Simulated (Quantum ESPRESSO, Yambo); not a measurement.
# A GW chain in Yambo: SbSI (2H monolayer (Janus)), part 3 of 3

Aim: the G0W0 gap of SbSI (2H monolayer (Janus)) on PBE with spin-orbit coupling, step by step.

Quantum ESPRESSO 7.5 and Yambo 5.3.0; PBE and many-body steps on it, plane waves. Known limits of the many-body steps: not at the basis limit.

So far. Step 3 (Bands along the symmetry lines): The gap is 0.835 eV, −0.027 eV from the run before at this level. Step 4 (Empty states on the mesh, 6×6×1 mesh, 280 bands): On this mesh the gap is 0.835 eV.

### 6. Screening and self-energy, 6×6×1 mesh, 280 bands, screening to 108.8 eV

Now the one-shot GW correction: screening in the RPA, then the self-energy of the levels asked for.

This step: G0W0 on PBE with spin-orbit coupling, plane waves, norm-conserving pseudopotentials.

gw3.in

```
HF_and_locXC
gw0
dyson
ppa
em1d
rim_cut
rim_w
RandQpts= 3000000
RandGvec= 100 RL
CUTGeo= "slab z"
RandGvecW= 9 RL
EXXRLvcs= 88 Ry
VXCRLvcs= 352 Ry
Chimod= "HARTREE"
% BndsRnXp
 1 | 280 |
%
NGsBlkXp= 8 Ry
% LongDrXp
 1 | 1 | 0 |
%
% GbndRnge
 1 | 280 |
%
DysSolver= "n"
ExtendOut
PPAPntXp= 27.21138 eV
% QPkrange
 1 | 1 | 43 | 50 |
 4 | 4 | 43 | 50 |
%
```

On the command line:

```sh
$ OMP_NUM_THREADS=1 mpirun -n 4 yambo -F gw3.in -J gw3 -C gw3 > gw3.log
```

The program printed:

```text
 Yambo, version 5.3.0

 [02] CORE Variables Setup
 =========================

  [... cell, symmetries and grids as in the set-up ...]

  [02.05] Energies & Occupations
  ==============================

  [X] === General ===
  [X] Electronic Temperature                        :  0.000000  0.000000 [eV K]
  [X] Bosonic    Temperature                        :  0.000000  0.000000 [eV K]
  [X] Finite Temperature mode                       : no
  [X] El. density                                   :  0.21159E+24 [cm-3]
  [X] Fermi Level                                   :  0.044892 [eV]

  [X] === Gaps and Widths ===
  [X] Conduction Band Min                           :  0.834607 [eV]
  [X] Valence Band Max                              :  0.000000 [eV]
  [X] Filled Bands                                  :   46
  [X] Empty Bands                                   :   47  280
  [X] Direct Gap                                    :  1.285693 [eV]
  [X] Direct Gap localized at k                     :  1
  [X] Indirect Gap                                  :  0.834607 [eV]
  [X] Indirect Gap between kpts                     :   1   4
  [X] Last valence band width                       :  0.981420 [eV]
  [X] 1st conduction band width                     :  0.818424 [eV]

 [03] Transferred momenta grid and indexing
 ==========================================

 IBZ Q-points                                      :   7
 BZ  Q-points                                      :   36

 K/Q-points units:
 rlu = crystal or reduced units; cc = cartesian coordinates; iku = interal k-units

 Q [1]          [rlu]:  0.000000  0.000000  0.000000
 Q [2]          [rlu]: -0.72336E-17  0.16667       0.0000
 Q [3]          [rlu]: -0.14467E-16  0.33333       0.0000
 Q [4]          [rlu]:  0.21701E-16 -0.50000       0.0000
 Q [5]          [rlu]:  0.166667  0.166667  0.000000
 Q [6]          [rlu]:  0.166667  0.333333  0.000000
 Q [7]          [rlu]:  0.333333  0.333333  0.000000

 [04] Coloumb potential Random Integration (RIM)
 ===============================================

 Performing RIM of v_slab

  [04.01] RIM initialization
  ==========================

  * Diagonal components only detected *

  8 x (sBL volume)        :  0.037573 [a.u.]
  sBZ random points       :  3000000
  Points outside the sBZ  :  24001124
  RL volume               :  0.169077 [a.u.]
  Integrated volume       :  0.169069 [a.u.]

  [04.02] RIM integrals
  =====================

  Gamma point sphere radius             :  0.037932 [a.u.]
  Points outside the sphere             :  2398760
  [Int_sBZ(q=0) 1/q^2]*(Vol_sBZ)^(-1/3) =:  7.514377
                                 should be <:  7.795600

  Summary of Coulomb integrals for non-metallic bands |Q|[au] RIM/Bare

  Q [1] 0.100000E-4 0.963925 * Q [2] 0.161546 1.008934
  Q [5] 0.279805 1.027605 * Q [3] 0.323091 1.025225
  Q [6] 0.427409 1.017975 * Q [4] 0.484637 1.015006
  Q [7] 0.559610 1.011274
  Non-periodic chartesian directions : none
  Optical renormalization            :  30.23562 [au]
  Polarizability dimension           : length

 [05] Coloumb potential CutOffslab
 =================================

 Cut directionsZ
 Slab Cutoff:Z
 Symmetry test passed : yes

 [06] Dipoles
 ============

  [06.01] Setup: observables and procedures
  =========================================

  [WARNING] [x,Vnl] slows the Dipoles computation. To neglect it rename the ns.kb_pp file

 [07] Dynamic Dielectric Matrix (PPA)
 ====================================

 [WR./gw3//ndb.pp]---------------------------------------------------------------
  Brillouin Zone Q/K grids (IBZ/BZ)                :    7   36    7   36
  RL vectors                                       :  24065 [WF]
  Coulomb cutoff potential                         : slab z
  Electronic Temperature                           :  0.000000 [K]
  Bosonic    Temperature                           :  0.000000 [K]
  PPA    diel. fun.  energies                      : Perdew, Burke & Ernzerhof(X)+Perdew, Burke & Ernzerhof(C)
  wavefunctions                                    : Perdew, Burke & Ernzerhof(X)+Perdew, Burke & Ernzerhof(C)
  Global Gauge                                     : length
  X matrix size                                    :   561
  X band range                                     :    1  280
  X e/h energy range                               : -1.000000 -1.000000 [eV]
  X Time ordering                                  : R
  X Hxc Kernel                                     : HARTREE
  X Drude frequency                                :  0.000000  0.000000
  X poles                                          :  100.0000 [o/o]
  RL vectors in the sum                            :  24065
  [r,Vnl] included                                 : yes
  Field direction                                  :  0.707107E-5  0.707107E-5   0.00000
  BZ energy Double Grid                            : no
  BZ energy DbGd points                            : 0
  BZ Q point size factor                           : -1.000000
  X Optical Averaged directions                    : none

 [08] Local Exchange-Correlation + Non-Local Fock
 ================================================

 [VXC] Plane waves :  163741
 [EXS] Plane waves :  20515

 QP @ state[ 1 ] K range:  1  1
 QP @ state[ 1 ] b range:   43   50
 QP @ state[ 2 ] K range:   4   4
 QP @ state[ 2 ] b range:   43   50

 [xc] Functional : Perdew, Burke & Ernzerhof(X)+Perdew, Burke & Ernzerhof(C)
 [xc] LIBXC used to calculate xc functional
  PP Number of Atomic Species                      :  3
  NLCC RL compoments                               :  163741
  PP Number of Atomic Species                      :  3
  NLCC RL compoments                               :  163741

 [xc] E_xc :  -31.99280 [Ha]
      E_xc :  -63.98561 [Ry]

  Local XC kind (lXC) : Perdew, Burke & Ernzerhof(X)+Perdew, Burke & Ernzerhof(C)
  Non-Local XC kind (nlXC) : Hartree-Fock

  Corrections @ K [1] :  [eV]
 <43|nlXC|43> = -16.12354 -0.15221E-17 <43|lXC|43> = -12.96592  0.23602E-16
 <44|nlXC|44> = -16.12354  0.62990E-17 <44|lXC|44> = -12.96592 -0.94408E-16
 <45|nlXC|45> = -16.01711  0.25694E-17 <45|lXC|45> = -12.96387 -0.25700E-17
 <46|nlXC|46> = -16.01711  0.43379E-17 <46|lXC|46> = -12.96387  0.19233E-16
 <47|nlXC|47> = -9.053885 -0.25162E-17 <47|lXC|47> = -12.22707 -0.94408E-16
 <48|nlXC|48> = -9.053884  0.55255E-18 <48|lXC|48> = -12.22706  0.94408E-16
 <49|nlXC|49> = -8.345569 -0.84587E-18 <49|lXC|49> = -11.75544  0.000000
 <50|nlXC|50> = -8.345572  0.13322E-17 <50|lXC|50> = -11.75544  0.000000

  Corrections @ K [4] :  [eV]
 <43|nlXC|43> = -15.35962  0.13968E-16 <43|lXC|43> = -12.30152 -0.70806E-16
 <44|nlXC|44> = -15.35961 -0.24713E-17 <44|lXC|44> = -12.30152  0.000000
 <45|nlXC|45> = -15.70839  0.12934E-17 <45|lXC|45> = -12.41388  0.44254E-17
 <46|nlXC|46> = -15.70840  0.83548E-17 <46|lXC|46> = -12.41389  0.000000
 <47|nlXC|47> = -7.754588  0.18521E-17 <47|lXC|47> = -10.86032  0.47204E-16
 <48|nlXC|48> = -7.754588  0.13834E-18 <48|lXC|48> = -10.86032 -0.47204E-16
 <49|nlXC|49> = -8.320344 -0.71419E-18 <49|lXC|49> = -12.09182  0.000000
 <50|nlXC|50> = -8.320344 -0.23433E-17 <50|lXC|50> = -12.09181  0.47204E-16

 [09] Dyson equation: Newton solver
 ==================================

  [09.01] RIM-W interpolation
  ===========================

  [WARNING] RIM-W works only for 2D semiconductors with slab cutoff
  Found compatible q grid: 2D
  q_min[ 1 ]:  0.16667      0.22159E-11   0.0000     [rlu]
   0.166667  0.083333  0.000000 [iku]
  q_min[ 2 ]:  0.72336E-17  0.16667       0.0000     [rlu]
   0.48586E-11  0.16667       0.0000     [iku]
  G-vectors :   9
  G-vectors loaded:   63
  Number of interpolated frequencies:  2

  Evaluating coefficients q = 0
  Evaluating coefficients q = 0

  [09.02] RIM-W integrals
  =======================

  8 x (sBL volume)        :  0.037573 [a.u.]
  sBZ random points       :  3000000
  Points outside the sBZ  :  24001124
  RL volume               :  0.169077 [a.u.]
  Integrated volume       :  0.169069 [a.u.]

  [09.03] RIM integrals
  =====================

  Comparison between head Wc = W - v averages: < Wc > [au] RIM-W/RIM

   < -Wc [Q = 1] > 0.326110E-1 0.414508E-4 * < -Wc [Q = 2] > 0.005420 0.005261
   < -Wc [Q = 3] > 0.001037 0.001019 * < -Wc [Q = 4] > 0.356643E-3 0.353107E-3
   < -Wc [Q = 5] > 0.001492 0.001462 * < -Wc [Q = 6] > 0.503056E-3 0.497978E-3
   < -Wc [Q = 7] > 0.241619E-3 0.240142E-3

  Comparison between head Wc = W - v averages: < Wc > [au] RIM-W/RIM

   < -Wc [G = 1,G`=0] > 0.326110E-1 0.414508E-4 * < -Wc [G = 2,G`=0] >-0.001796 0.000000
   < -Wc [G = 3,G`=0] >-0.001796 0.000000 * < -Wc [G = 4,G`=0] >-0.398446E-4  0.00000
   < -Wc [G = 5,G`=0] >-0.398464E-4  0.00000 * < -Wc [G = 6,G`=0] > 0.153864E-3  0.00000
   < -Wc [G = 7,G`=0] > 0.153867E-3  0.00000 * < -Wc [G = 8,G`=0] >-0.153173E-4  0.00000
   < -Wc [G = 9,G`=0] >-0.153172E-4  0.00000

 [10] G0W0 (W PPA)
 =================

 [  GW  ] Bands range     :    1  280
 [GW/PPA] G damping       :  0.100000 [eV]

 QP @ state[ 1 ] K range:  1  1
 QP @ state[ 1 ] b range:   43   50
 QP @ state[ 2 ] K range:   4   4
 QP @ state[ 2 ] b range:   43   50

  Sc/G bands                                       :    1  280
  Sc/G damping                                     :  0.100000 ev
  Sc bands terminator                              : no
  Sx RL components                                 :  20515

  QP @ state[ 1 ] K range                          :  1  1
  QP @ state[ 1 ] b range                          :   43   50
  QP @ state[ 2 ] K range                          :   4   4
  QP @ state[ 2 ] b range                          :   43   50
  GF energies kind                                 : Perdew, Burke & Ernzerhof(X)+Perdew, Burke & Ernzerhof(C)
  GF WF`s kind                                     : Perdew, Burke & Ernzerhof(X)+Perdew, Burke & Ernzerhof(C)
  Xs energies kind                                 : Perdew, Burke & Ernzerhof(X)+Perdew, Burke & Ernzerhof(C)
  Xs WF`s kind                                     : Perdew, Burke & Ernzerhof(X)+Perdew, Burke & Ernzerhof(C)

 [14] Game Over & Game summary
```

This step gave:

- G0W0 gap on the points computed: 2.213 eV
- starting gap on the mesh: 0.8346 eV
- k of the valence top: 0, 0, 0
- k of the conduction bottom: 0, -0.5, 0
- least direct G0W0 gap on the computed points: 2.831 eV
- Z at the valence top: 0.7504
- Z at the conduction bottom: 0.7569

The gap on the mesh goes from 0.83 eV to 2.21 eV, a correction of +1.38 eV. The start differs from the 0.86 eV found before because the two sample other k points.

Limits: finite bands, cutoff and mesh. v1 is the top filled band, c1 the lowest empty one. The levels before and after the correction (eV, zero at the valence-band top of each column):

|  | conduction bottom | valence top |
| --- | --- | --- |
| Kohn-Sham | 0.83 | 0.00 |
| G0W0 | 2.21 | 0.00 |

|  | level | energy (eV) |
| --- | --- | --- |
| Kohn-Sham | Γ v3 | -0.636 |
| Kohn-Sham | Γ v2-v1 | 0.000 |
| Kohn-Sham | Γ c1-c2 | 1.286 |
| Kohn-Sham | Γ c3 | 1.957 |
| Kohn-Sham | (0 -0.5 0) v3 | -1.362 |
| Kohn-Sham | (0 -0.5 0) v2-v1 | -0.981 |
| Kohn-Sham | (0 -0.5 0) c1-c2 | 0.835 |
| Kohn-Sham | (0 -0.5 0) c3 | 2.421 |
| G0W0 | Γ v3 | -0.588 |
| G0W0 | Γ v2-v1 | 0.000 |
| G0W0 | Γ c1-c2 | 2.831 |
| G0W0 | Γ c3 | 3.445 |
| G0W0 | (0 -0.5 0) v3 | -1.189 |
| G0W0 | (0 -0.5 0) v2-v1 | -0.952 |
| G0W0 | (0 -0.5 0) c1-c2 | 2.213 |
| G0W0 | (0 -0.5 0) c3 | 4.026 |

### 7. Where the time went

Times are wall times on the hardware named with each run, good to a factor of about two.

| step | time | memory (GiB) |
| --- | --- | --- |
| ground state | 2.1 min | 2.2 |
| bands along the symmetry lines | 86 s | 1.4 |
| empty states on the mesh | 5.7 min | 4.2 |

### 8. What came out

| Property | Result |
| --- | --- |
| PBE gap | 0.83 eV, indirect |
| G0W0 gap on the mesh | 2.21 eV |
| GW settings | 6×6×1 mesh, 280 bands, screening to 108.8 eV, Godby-Needs plasmon pole |
| known limits | not at the basis limit |

**Reading.** G0W0 moves the gap on the mesh from 0.83 eV to 2.21 eV (+1.38 eV), with Z of 0.75 and 0.76 at the edges. Only 2 of the mesh's irreducible points were corrected, so a valley elsewhere could overtake. The dearest step here is «screening and self-energy». Bands and cutoff are finite, so the gap is not at the basis limit. The miss can reach some tenths of an eV and take either sign; the mesh is an error of its own. In the G0W0 run levels were corrected at 2 k points alone, so a gap called «on the mesh» is the least over those, and an edge elsewhere would be missed.

[Paths, hosts, dates, memory and timing lines, banners, echoed tables and standing remarks are left out of the program output.]

[Logs are printed without paths, hosts, clocks, repeated set-up lines and the standing remarks that a program may print on its own settings, such as how far it seeks lower states.]

[Runs of the session that timed out or met a known fault of the program may be left out.]

[Hosts, paths, dates, database ids (printed as entryN), source tags and the programs' standing remarks are cut or masked in the printed files.]
